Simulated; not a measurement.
# Simulated STM of Rh(100)-c(2x2)-I, top site, part 3 of 3

Aim: Tersoff-Hamann images and vacuum spectra of Rh(100)-c(2x2)-I, top site.

Plane-wave DFT, PBE, built-in PAW (the session's first sound run).

So far, work function, upper face (eV): step 2 (relaxing the slab) 4.90.

## 3. Band densities for the images (continued)

Level of this step: plane-wave DFT, PBE, built-in PAW; Tersoff-Hamann images.

Band density in the ca plane at fractional y = 0.000, with atoms of Rh and I within 0.2 Å of it.

Values in Å⁻³, 6 rows by 16 columns, each cell a mean:
```
0.0 0.0 0.4 0.6 0.1 0.0 0.7 0.5 0.0 0.1 0.0 0.0 0.0 0.0 0.0 0.0
0.2 0.3 0.1 0.1 0.1 0.2 0.1 0.1 0.0 0.1 0.0 0.0 0.0 0.0 0.0 0.0
0.7 1.3 0.1 0.0 0.6 0.7 0.0 0.0 0.0 0.0 0.0 0.0 0.0 0.0 0.0 0.0
0.5 1.0 0.1 0.0 0.4 0.5 0.0 0.0 0.0 0.0 0.0 0.0 0.0 0.0 0.0 0.0
0.1 0.2 0.1 0.2 0.1 0.1 0.3 0.2 0.0 0.1 0.1 0.0 0.0 0.0 0.0 0.0
0.0 0.0 0.6 0.9 0.1 0.0 0.7 0.6 0.0 0.1 0.0 0.0 0.0 0.0 0.0 0.0
```
Columns run along c (16.0 Å, from fractional 0.29 to 0.92 of the cell), rows up along a (3.8 Å). Atoms in or near the plane, at fractional coordinates: Rh at (0.33, 0.50), Rh at (0.41, 0.00), Rh at (0.48, 0.50), Rh at (0.56, 0.00), I at (0.66, 0.00).

By hand: a state at energy E under a flat barrier decays with κ = 0.512 √(barrier in eV) Å⁻¹. For the window at +0.2 V the mean barrier is 4.90 − (+0.10) = 4.80 eV, so κ = 1.12 Å⁻¹ for states at the zone centre; the fit gives 1.23 Å⁻¹. It is larger, as for states with momentum along the surface, which decay faster.

Over the biases and setpoints the corrugation runs from 0.14 to 0.92 Å.

## 4. Another functional: hamiltonian.xc = "lda"

This step: plane-wave DFT, LDA, built-in PAW; Tersoff-Hamann images, but for the change named below.

The geometry is kept and the functional is LDA; other changes against the main runs: but for the change named below files.

input.yaml reads:

```yaml
crystal:
  lattice:
    - [3.8, 0.0, 0.0]
    - [0.0, 3.8, 0.0]
    - [0.0, 0.0, 25.5656489666]
  atoms:
    - { symbol: Rh, position: [0.0, 0.5, 0.3324773805] }
    - { symbol: Rh, position: [0.5, 0.0, 0.3324773805] }
    - { symbol: Rh, position: [0.0, 0.0, 0.4067958538] }
    - { symbol: Rh, position: [0.5, 0.5, 0.4067958538] }
    - { symbol: Rh, position: [0.0, 0.5, 0.4826286559] }
    - { symbol: Rh, position: [0.5, 0.0, 0.4826286559] }
    - { symbol: Rh, position: [0.0, 0.0, 0.5566153518] }
    - { symbol: Rh, position: [0.5, 0.5, 0.5557186925] }
    - { symbol: I, position: [0.0, 0.0, 0.6558093365] }
kpoints:
  mp_grid: { grid: [16, 16, 1] }
hamiltonian:
  xc: lda
scf:
  occupations: { method: fermi_dirac, width: 0.05 }
  convergence: { dr2_threshold: 1.0e-09 }
  n_extra_bands: 20
efield:
  axis: 3
  dipole_correction: true
  ramp_position: 0.97
  ramp_width: 0.06
output:
  band_densities: [{ e_range: [-0.7, 0] }, { e_range: [0, 0.7] }]
  write_potential: true
  write_density: true
  volumetric_format: npy
```

Run with:

```
$ dft run input.yaml --threads 4 --pin off --max-ram 6144MiB --backend cpu --events-out ev --progress --plain --runs-dir out
```

Numbers of over 12 decimals in the logs are rounded to 6 here.

Log:

```text
[...]
Crystal: 9 atoms, lattice volume = 369.168 Å³
Basis set: ecut = 420 eV, 7205 PW (Γ)
Bands: 97, of which v1, the nominal top of the filled ones, is band 77 counted from 1 (76 counted from 0)
Symmetry: 8 space group operations
[...]
k-points: 45 of 256
[...]
SCF iter   1: F=—  HF=-57580.713192 eV  |F-HF|=—  |Δ(HF+E_count)|=         —  Δρ=1.67e-2  dr2=1.29e1  ethr=1.77e-3  p=0.036 e·Å  D=1.78e-2 V/Å  ΔV_dip=-0.46 eV  dr2_dipole=5.09e0  V_vac-E_F(+/−)=4.67/5.13 eV  ⟨swp⟩=8.2  Hψ=20350  notcnv=0  defer=141
[...]
SCF iter  12: F=-57580.507089 eV  HF=-57580.507089 eV  |F-HF|=1.52e-9  |Δ(HF+E_count)|=   7.79e-9  Δρ=2.84e-7  dr2=5.04e-10  ethr=1.00e-12  p=0.031 e·Å  D=1.50e-2 V/Å  ΔV_dip=-0.38 eV  dr2_dipole=7.28e-14  V_vac-E_F(+/−)=5.14/5.52 eV  ⟨swp⟩=2.9  Hψ=11651  notcnv=0
SCF 1 converged in 12 iterations: F = -57580.507089 eV  dr2 = 5.04e-10
[...]
SCF converged after 12 iterations
Free energy (F): -57580.507089 eV
[...]
Internal energy: -57580.367560 eV  (E = F + TS)
E sigma→0 (E₀):  -57580.437325 eV
Entropy (-TS):   -0.139529 eV (-15.503 meV/atom)
Fermi energy:    4.029717 eV
Dipole field:    D = 0.014966 V/Å  (p = 0.030532 e·Å, saw-weighted, corrected)
Work function:   Φ+ = 5.1376 eV   Φ− = 5.5202 eV
[...]
--- Band table (eV; the first three rows and the last of 45) ---
  k-point 0: bands = [... 73 lower, 4.2715, 4.2715, 4.3190, 4.4640, 4.6599, 4.7462, 4.7462, 5.0019, ... 16 higher]
  k-point 1: bands = [... 73 lower, 4.2595, 4.2624, 4.3062, 4.3944, 4.6065, 4.6650, 4.7431, 4.8999, ... 16 higher]
  k-point 2: bands = [... 73 lower, 4.1227, 4.2052, 4.2569, 4.3819, 4.4796, 4.5867, 4.7352, 4.7790, ... 16 higher]
  k-point 44: bands = [... 73 lower, 3.7981, 3.8495, 3.8495, 4.2514, 4.3936, 4.3936, 4.4469, 4.4845, ... 16 higher]
--- Band densities, each state counted as filled ---
  window                                       electrons  max residual (eV)  cut levels
  e_range: [-0.7, 0]                           10.859375             2.2e-6           0
  e_range: [0, 0.7]                            10.367188             4.8e-4           0
```

Run time: 49 s. Hardware: 4 threads of AMD EPYC 7B13 (Zen 3), shared host; peak memory 2.1 GiB.

Numbers from this step:

- energy at zero smearing: -57580.4373 eV
- work function, upper face: 5.138 eV
- work function, lower face: 5.520 eV
- dipole along the normal: 0.03053 e·Å
- decay constant at -0.7 V: 1.306 Å⁻¹
- decay constant at +0.7 V: 1.240 Å⁻¹
- step between the vacuum levels: -0.3826 eV

Tip height over the top atom over a1 and a2. Constant current at the density 5.607e-05 e/Å^3, sample bias -0.7 V.

Values in Å, 12 rows by 16 columns, each cell a mean:
```
3.10 3.10 3.10 3.09 3.07 3.05 3.02 3.00 3.00 3.01 3.03 3.06 3.08 3.09 3.10 3.10
3.10 3.09 3.09 3.07 3.05 3.02 2.99 2.97 2.97 2.98 3.01 3.03 3.06 3.08 3.09 3.10
3.08 3.08 3.06 3.04 3.01 2.98 2.94 2.92 2.91 2.93 2.96 2.99 3.03 3.05 3.07 3.08
3.06 3.05 3.03 3.00 2.96 2.92 2.88 2.84 2.84 2.85 2.90 2.94 2.98 3.02 3.04 3.05
3.03 3.02 2.99 2.96 2.91 2.86 2.80 2.76 2.75 2.78 2.83 2.88 2.93 2.98 3.00 3.02
3.01 3.00 2.97 2.93 2.88 2.82 2.76 2.72 2.71 2.73 2.79 2.85 2.90 2.95 2.98 3.00
3.01 3.00 2.98 2.94 2.89 2.83 2.77 2.73 2.72 2.75 2.80 2.86 2.91 2.96 2.99 3.01
3.04 3.03 3.01 2.98 2.93 2.89 2.83 2.80 2.79 2.81 2.85 2.90 2.95 2.99 3.02 3.03
3.07 3.06 3.05 3.02 2.99 2.95 2.91 2.88 2.87 2.89 2.93 2.96 3.00 3.03 3.06 3.07
3.09 3.09 3.08 3.06 3.03 3.00 2.97 2.94 2.94 2.95 2.98 3.01 3.04 3.07 3.08 3.09
3.10 3.10 3.09 3.08 3.06 3.04 3.01 2.99 2.98 3.00 3.02 3.05 3.07 3.09 3.09 3.10
3.10 3.10 3.10 3.09 3.07 3.05 3.03 3.01 3.00 3.01 3.04 3.06 3.08 3.09 3.10 3.10
```
Columns: a1 from 0 to 0.963; rows upwards: a2 from 0 to 0.963.

Tip height over the top atom over a1 and a2. Constant current at the density 8.021e-05 e/Å^3, sample bias +0.7 V.

Ten even steps from '0' (2.50 Å) to '9' (3.26 Å):
```
999999887765555556778899999
999998887665555556678889999
999998877665544556677889999
999988877655444455677888999
998888776654444445667788889
888887766554433445566778888
888777665543333334556677788
777776655433222233455667777
776666554332222223345566667
666655543322111122334555666
555554433221100112233445555
555544432211000011223444555
555444332210000001223344455
555444332210000001223344455
555544432211000011223444555
555554433221100112233445555
666655543322111122334555666
776666554332222223345566667
777776655433222233455667777
888777665543333334556677788
888887766554433445566778888
998888776654444445667788889
999988877655444455677888999
999998877665544556677889999
999998887665555556678889999
999999887765555556778899999
999999887765555556778899999
```
Columns: a1 from 0 to 0.963; rows upwards: a2 from 0 to 0.963.

The work function comes to 5.14 eV, +0.24 eV from the first level.

## 5. Another functional: hamiltonian.xc = "rpbe"

This step: plane-wave DFT, RPBE, built-in PAW; Tersoff-Hamann images, but for the change named below.

The geometry is kept and the functional is RPBE; other changes against the main runs: but for the change named below files.

Changes to input.yaml since step 4:

```diff
@@ -18,3 +18,3 @@
 hamiltonian:
-  xc: lda
+  xc: rpbe
 scf:
```

Log:

```text
[...]
Crystal: 9 atoms, lattice volume = 369.168 Å³
Basis set: ecut = 420 eV, 7205 PW (Γ)
Bands: 97, of which v1, the nominal top of the filled ones, is band 77 counted from 1 (76 counted from 0)
Symmetry: 8 space group operations
[...]
k-points: 45 of 256
[...]
SCF iter   1: F=—  HF=-58802.155364 eV  |F-HF|=—  |Δ(HF+E_count)|=         —  Δρ=1.44e-2  dr2=1.24e1  ethr=1.77e-3  p=0.036 e·Å  D=1.78e-2 V/Å  ΔV_dip=-0.46 eV  dr2_dipole=5.18e0  V_vac-E_F(+/−)=4.39/4.85 eV  ⟨swp⟩=8.2  Hψ=19855  notcnv=0  defer=166
[...]
SCF iter  12: F=-58802.008661 eV  HF=-58802.008661 eV  |F-HF|=6.77e-10  |Δ(HF+E_count)|=   1.58e-8  Δρ=2.57e-7  dr2=5.36e-10  ethr=1.00e-12  p=0.011 e·Å  D=5.62e-3 V/Å  ΔV_dip=-0.14 eV  dr2_dipole=5.94e-11  V_vac-E_F(+/−)=4.81/4.96 eV  ⟨swp⟩=14.6  Hψ=16716  notcnv=0
SCF 1 converged in 12 iterations: F = -58802.008661 eV  dr2 = 5.36e-10
[...]
SCF converged after 12 iterations
Free energy (F): -58802.008661 eV
[...]
Internal energy: -58801.866910 eV  (E = F + TS)
E sigma→0 (E₀):  -58801.937786 eV
Entropy (-TS):   -0.141752 eV (-15.750 meV/atom)
Fermi energy:    4.458723 eV
Dipole field:    D = 0.005616 V/Å  (p = 0.011458 e·Å, saw-weighted, corrected)
Work function:   Φ+ = 4.8127 eV   Φ− = 4.9563 eV
[...]
--- Band table (eV; the first three rows and the last of 45) ---
  k-point 0: bands = [... 73 lower, 4.6986, 4.6986, 4.7272, 4.8728, 5.0670, 5.1701, 5.1701, 5.4232, ... 16 higher]
  k-point 1: bands = [... 73 lower, 4.6868, 4.6924, 4.7203, 4.8135, 5.0189, 5.0932, 5.1672, 5.3238, ... 16 higher]
  k-point 2: bands = [... 73 lower, 4.5428, 4.6338, 4.6696, 4.8050, 4.8907, 5.0172, 5.1592, 5.2053, ... 16 higher]
  k-point 44: bands = [... 73 lower, 4.2279, 4.2968, 4.2968, 4.7103, 4.8145, 4.8145, 4.8640, 4.9031, ... 16 higher]
--- Band densities, each state counted as filled ---
  window                                       electrons  max residual (eV)  cut levels
  e_range: [-0.7, 0]                           10.921875             5.5e-6           0
  e_range: [0, 0.7]                            10.242188             4.8e-4           0
```

Wall time 46 s (4 threads); peak memory 2.1 GiB.

Numbers from this step:

```
energy at zero smearing        : -58801.9378 eV
work function, upper face      : 4.813 eV
work function, lower face      : 4.956 eV
dipole along the normal        : 0.01146 e·Å
decay constant at -0.7 V       : 1.259 Å⁻¹
decay constant at +0.7 V       : 1.187 Å⁻¹
step between the vacuum levels : -0.1436 eV
```

Tip height over the top atom over a1 and a2. Constant current at the density 6.251e-05 e/Å^3, sample bias -0.7 V.

Values in Å, 12 rows by 16 columns, each cell a mean:
```
3.11 3.11 3.11 3.09 3.07 3.05 3.02 3.00 2.99 3.01 3.03 3.06 3.08 3.10 3.11 3.11
3.11 3.10 3.10 3.08 3.05 3.02 2.99 2.97 2.96 2.97 3.00 3.04 3.06 3.09 3.10 3.11
3.09 3.09 3.07 3.05 3.02 2.98 2.94 2.91 2.90 2.92 2.95 2.99 3.03 3.06 3.08 3.09
3.06 3.05 3.04 3.00 2.96 2.92 2.86 2.83 2.82 2.84 2.89 2.93 2.98 3.02 3.04 3.06
3.02 3.01 2.99 2.95 2.90 2.84 2.78 2.73 2.72 2.75 2.81 2.87 2.92 2.97 3.00 3.02
3.00 2.99 2.97 2.92 2.87 2.80 2.73 2.68 2.66 2.70 2.76 2.83 2.89 2.94 2.98 3.00
3.01 3.00 2.97 2.93 2.88 2.82 2.75 2.70 2.68 2.71 2.78 2.84 2.90 2.95 2.99 3.00
3.04 3.03 3.01 2.97 2.93 2.87 2.82 2.77 2.76 2.79 2.84 2.89 2.95 2.99 3.02 3.04
3.08 3.07 3.05 3.02 2.99 2.95 2.90 2.86 2.86 2.88 2.92 2.96 3.00 3.04 3.06 3.07
3.10 3.10 3.08 3.06 3.03 3.00 2.96 2.94 2.93 2.95 2.98 3.01 3.05 3.07 3.09 3.10
3.11 3.11 3.10 3.09 3.06 3.04 3.01 2.98 2.98 2.99 3.02 3.05 3.07 3.09 3.11 3.11
3.11 3.11 3.11 3.10 3.08 3.05 3.03 3.00 3.00 3.01 3.04 3.06 3.09 3.10 3.11 3.11
```
Columns: a1 from 0 to 0.963; rows upwards: a2 from 0 to 0.963.

Tip height over the top atom over a1 and a2. Constant current at the density 9.481e-05 e/Å^3, sample bias +0.7 V.

Ten even steps from '_' (2.44 Å) to '@' (3.27 Å):
```
@@@@@@@@@@@@%%%%####****++++++++****####%%%%@@@@@@@@@@
@@@@@@@@@@%%%%%%####**++++++++++++**####%%%%%%@@@@@@@@
@@@@@@@@@@%%%%####****++++++++++++****####%%%%@@@@@@@@
@@@@@@@@%%%%%%####****++++====++++****####%%%%%%@@@@@@
@@@@%%%%%%%%####****++++========++++****####%%%%%%%%@@
%%%%%%%%%%####****++++====----====++++****####%%%%%%%%
%%%%%%######****++++====--------====++++****######%%%%
##########****++++====----::::----====++++****########
######******++++====--::::::::::::--====++++******####
**********++++====--::::........::::--====++++********
****++++++++====--::::....____....::::--====++++++++**
++++++++++====----::....________....::----====++++++++
++++++++====----::::..____________..::::----====++++++
++++++++====----::::..____________..::::----====++++++
++++++++++====----::....________....::----====++++++++
****++++++++====--::::....____....::::--====++++++++**
**********++++====--::::........::::--====++++********
######******++++====--::::::::::::--====++++******####
##########****++++====----::::----====++++****########
%%%%%%######****++++====--------====++++****######%%%%
%%%%%%%%%%####****++++====----====++++****####%%%%%%%%
@@@@%%%%%%%%####****++++========++++****####%%%%%%%%@@
@@@@@@@@%%%%%%####****++++====++++****####%%%%%%@@@@@@
@@@@@@@@@@%%%%####****++++++++++++****####%%%%@@@@@@@@
@@@@@@@@@@%%%%%%####**++++++++++++**####%%%%%%@@@@@@@@
@@@@@@@@@@@@%%%%####****++++++++****####%%%%@@@@@@@@@@
@@@@@@@@@@@@%%%%####****++++++++****####%%%%@@@@@@@@@@
```
Columns: a1 from 0 to 0.963; rows upwards: a2 from 0 to 0.963.

The work function comes to 4.81 eV, -0.09 eV from the first level.

## 6. The same run with other settings

This step: plane-wave DFT, PBE, built-in PAW; Tersoff-Hamann images.

A run with a changed input: it repeats the earlier run that gave the images with kpoints.mp_grid.grid from [16, 16, 1] to [4, 4, 1]; its output block differs too.

Changes to input.yaml since step 5:

```diff
@@ -16,5 +16,5 @@
 kpoints:
-  mp_grid: { grid: [16, 16, 1] }
+  mp_grid: { grid: [4, 4, 1] }
 hamiltonian:
-  xc: rpbe
+  xc: pbe
 scf:
```

Log:

```text
[...]
Crystal: 9 atoms, lattice volume = 369.168 Å³
Basis set: ecut = 420 eV, 7205 PW (Γ)
Bands: 97, of which v1, the nominal top of the filled ones, is band 77 counted from 1 (76 counted from 0)
Symmetry: 8 space group operations
[...]
k-points: 6 of 16
[...]
SCF iter   1: F=—  HF=-58732.882137 eV  |F-HF|=—  |Δ(HF+E_count)|=         —  Δρ=1.50e-2  dr2=1.10e1  ethr=1.77e-3  p=0.036 e·Å  D=1.78e-2 V/Å  ΔV_dip=-0.46 eV  dr2_dipole=3.95e0  V_vac-E_F(+/−)=4.47/4.93 eV  ⟨swp⟩=8.2  Hψ=2664  notcnv=0  defer=24
[...]
SCF iter  12: F=-58732.738868 eV  HF=-58732.738868 eV  |F-HF|=1.30e-9  |Δ(HF+E_count)|=   1.80e-8  Δρ=3.04e-7  dr2=5.23e-10  ethr=1.00e-12  p=0.031 e·Å  D=1.51e-2 V/Å  ΔV_dip=-0.39 eV  dr2_dipole=6.49e-11  V_vac-E_F(+/−)=4.84/5.23 eV  ⟨swp⟩=14.8  Hψ=2186  notcnv=0
SCF 1 converged in 12 iterations: F = -58732.738868 eV  dr2 = 5.23e-10
[...]
SCF converged after 12 iterations
Free energy (F): -58732.738868 eV
[...]
Internal energy: -58732.616369 eV  (E = F + TS)
E sigma→0 (E₀):  -58732.677619 eV
Entropy (-TS):   -0.122499 eV (-13.611 meV/atom)
Fermi energy:    4.341176 eV
Dipole field:    D = 0.015150 V/Å  (p = 0.030907 e·Å, saw-weighted, corrected)
Work function:   Φ+ = 4.8422 eV   Φ− = 5.2295 eV
[...]
--- Band table (eV; the first three rows and the last of 6) ---
  k-point 0: bands = [... 73 lower, 4.5649, 4.5649, 4.6368, 4.7734, 4.9691, 5.0624, 5.0624, 5.2735, ... 16 higher]
  k-point 1: bands = [... 73 lower, 4.0267, 4.1179, 4.3539, 4.3741, 4.4261, 4.4775, 4.7292, 4.7835, ... 16 higher]
  k-point 2: bands = [... 73 lower, 3.3716, 3.4401, 3.5669, 3.6423, 4.0064, 4.2487, 4.3282, 4.5879, ... 16 higher]
  k-point 5: bands = [... 73 lower, 4.1354, 4.1753, 4.1753, 4.5687, 4.6962, 4.6962, 4.7685, 4.8125, ... 16 higher]
--- Band densities, each state counted as filled ---
  window                                       electrons  max residual (eV)  cut levels
  e_range: [-0.7, 0]                           11.000000             4.1e-6           0
  e_range: [0, 0.7]                            10.625000             7.8e-5           0
```

It took 5.7 s on 4 threads; peak memory 1 GiB.

| quantity | this run | earlier run | difference |
| --- | --- | --- | --- |
| work function, upper face (eV) | 4.842 | 4.898 | -0.055 |
| work function, lower face (eV) | 5.230 | 5.136 | 0.094 |
| dipole along the normal (e·Å) | 0.03091 | 0.01900 | 0.012 |
| decay constant at -0.7 V (Å⁻¹) | 1.251 | 1.274 | -0.023 |
| corrugation at -0.7 V, setpoint from 3 Å (Å) | 0.4408 | 0.4408 | 4.7e-5 |
| decay constant at +0.7 V (Å⁻¹) | 1.210 | 1.203 | 0.0066 |
| corrugation at +0.7 V, setpoint from 3 Å (Å) | 1.055 | 0.8085 | 0.25 |

What moves beyond 0.01 in its unit (for the dipole 0.5 % and 5e-5 e·Å, for corrugations under 0.1 Å a tenth of their size): dipole along the normal (+0.0119 e·Å), corrugation at +0.7 V, setpoint from 3 Å (+0.247 Å), work function, lower face (+0.0937 eV), work function, upper face (-0.0555 eV) and decay constant at -0.7 V (-0.023 Å⁻¹).

The change shows in the results, which are not taken further.

## 7. Varying the input

Another changed input: it repeats the earlier run that gave the images with total_charge to -1, scf.occupations.width from 0.05 removed and scf.occupations.method from fermi_dirac to tetrahedron_uncorrected; its output block differs too.

Changes to input.yaml since step 6:

```diff
@@ -16,3 +16,3 @@
 kpoints:
-  mp_grid: { grid: [4, 4, 1] }
+  mp_grid: { grid: [16, 16, 1] }
 hamiltonian:
@@ -20,3 +20,3 @@
 scf:
-  occupations: { method: fermi_dirac, width: 0.05 }
+  occupations: { method: tetrahedron_uncorrected }
   convergence: { dr2_threshold: 1.0e-09 }
@@ -33 +33,2 @@
   volumetric_format: npy
+total_charge: -1
```

Log:

```text
Error: efield: with total_charge ≠ 0 without external_charges — the saw-weighted dipole of a charged cell depends on the ramp position (the isolated-slab reference a dipole correction restores does not exist for a charged slab), so the field energy is ill-defined under the jellium convention; neutralise the cell or drop the efield: block, which crystal.periodic lets a charged slab do
```

The job ended after 0.04 s (4 threads; peak memory 0.044 GiB).

The input was rejected at the start.

The program's message: “Error: efield: with total_charge ≠ 0 without external_charges — the saw-weighted dipole of a charged cell depends on the ramp position (the isolated-slab reference a dipole correction restores does no …”

## 8. Results

```yaml
work_function: 4.90 eV
filled_states_sample_bias_minus_0p2_v_setpoint_the_mean_density_at_3_a: corrugation 0.49 Å, highest over I
filled_states_sample_bias_minus_0p2_v_setpoint_the_mean_density_at_4p5_a: corrugation 0.21 Å, highest over I
filled_states_sample_bias_minus_0p7_v_setpoint_the_mean_density_at_3_a: corrugation 0.44 Å, highest over I
filled_states_sample_bias_minus_0p7_v_setpoint_the_mean_density_at_4p5_a: corrugation 0.16 Å, highest over I
filled_states_sample_bias_minus_1p5_v_setpoint_the_mean_density_at_3_a: corrugation 0.38 Å, highest over I
filled_states_sample_bias_minus_1p5_v_setpoint_the_mean_density_at_4p5_a: corrugation 0.14 Å, highest over I
empty_states_sample_bias_plus_0p2_v_setpoint_the_mean_density_at_3_a: corrugation 0.67 Å, highest over I
empty_states_sample_bias_plus_0p2_v_setpoint_the_mean_density_at_4p5_a: corrugation 0.25 Å, highest over I
empty_states_sample_bias_plus_0p7_v_setpoint_the_mean_density_at_3_a: corrugation 0.81 Å, highest over I
empty_states_sample_bias_plus_0p7_v_setpoint_the_mean_density_at_4p5_a: corrugation 0.31 Å, highest over I
empty_states_sample_bias_plus_1p5_v_setpoint_the_mean_density_at_3_a: corrugation 0.92 Å, highest over I
empty_states_sample_bias_plus_1p5_v_setpoint_the_mean_density_at_4p5_a: corrugation 0.33 Å, highest over I
```

**Reading.** The bright spots lie over I in the filled states and over I in the empty states, with corrugations from 0.14 to 0.92 Å. Between 3 and 5 Å the density falls as exp(−2κz) with κ from 1.13 to 1.31 Å⁻¹, so the current drops by a factor of 9.6 to 14 per ångström. The Tersoff-Hamann model takes an s-wave tip and leaves out forces between tip and sample. The in-plane cell was held at the value typed in, not relaxed. Spin-orbit coupling is left out, which matters for the bands of elements this heavy.

[Logs are printed without paths, hosts, clocks, repeated set-up lines and the standing remarks that a program may print on its own settings, such as how far it seeks lower states.]

[Hosts, paths, dates, database ids (printed as entryN), source tags and the programs' standing remarks are cut or masked in the printed files.]
